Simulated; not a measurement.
# Calculated records

```
Simulated STM of Cu(100)-c(2x2)-Au surface alloy
1.0
     3.61000    0.00000    0.00000
     0.00000    3.61000    0.00000
     0.00000    0.00000   22.77900
Cu Au
7 1
Direct
  0.00000 0.50000 0.37315
  0.50000 0.00000 0.37315
  0.00000 0.00000 0.45239
  0.50000 0.50000 0.45239
  0.00000 0.50000 0.52704
  0.50000 0.00000 0.52704
  0.00000 0.00000 0.60359
  0.50000 0.50000 0.60984
# method: plane-wave DFT, LDA, built-in PAW; Tersoff-Hamann images (and 3 further levels or steps)
# program: unnamed code
# settings of one run: cutoff 420 eV, 16×16×1 k-mesh, Fermi-Dirac occupations, smearing width 0.05 eV, surface Cu(100)-c(2x2)-Au surface alloy, biases (-0.2, -0.7, -1.5, 0.2, 0.7, 1.5) V, heights (3, 5) Å
# cost: 6 runs, 8.4 min in all on 4 threads of Arm Neoverse V2, shared host (the runs of this entry)
# notes: The program’s warnings: published levels not confirmed and xc potential rough in thin density. The in-plane cell was held at the value typed in, not relaxed. Spin-orbit coupling is left out, which matters for the bands of elements this heavy.
# work function: 5.29 eV
# filled states, sample bias -0.2 V, setpoint the mean density at 3 Å: corrugation 0.13 Å, highest over Au
# filled states, sample bias -0.2 V, setpoint the mean density at 5 Å: corrugation 0.036 Å, highest over Au
# filled states, sample bias -0.7 V, setpoint the mean density at 3 Å: corrugation 0.14 Å, highest over Au
# filled states, sample bias -0.7 V, setpoint the mean density at 5 Å: corrugation 0.038 Å, highest over Au
# filled states, sample bias -1.5 V, setpoint the mean density at 3 Å: corrugation 0.14 Å, highest over Au
# filled states, sample bias -1.5 V, setpoint the mean density at 5 Å: corrugation 0.040 Å, highest over Au
# empty states, sample bias +0.2 V, setpoint the mean density at 3 Å: corrugation 0.095 Å, highest over Au
# empty states, sample bias +0.2 V, setpoint the mean density at 5 Å: corrugation 0.017 Å, highest over Au
# empty states, sample bias +0.7 V, setpoint the mean density at 3 Å: corrugation 0.15 Å, highest over Au
# empty states, sample bias +0.7 V, setpoint the mean density at 5 Å: corrugation 0.042 Å, highest over Au
# empty states, sample bias +1.5 V, setpoint the mean density at 3 Å: corrugation 0.16 Å, highest over Au
# empty states, sample bias +1.5 V, setpoint the mean density at 5 Å: corrugation 0.046 Å, highest over Au
```

[Logs are printed without paths, hosts, clocks, repeated set-up lines and the standing remarks that a program may print on its own settings, such as how far it seeks lower states.]

[Hosts, paths, dates, database ids (printed as entryN), source tags and the programs' standing remarks are cut or masked in the printed files.]
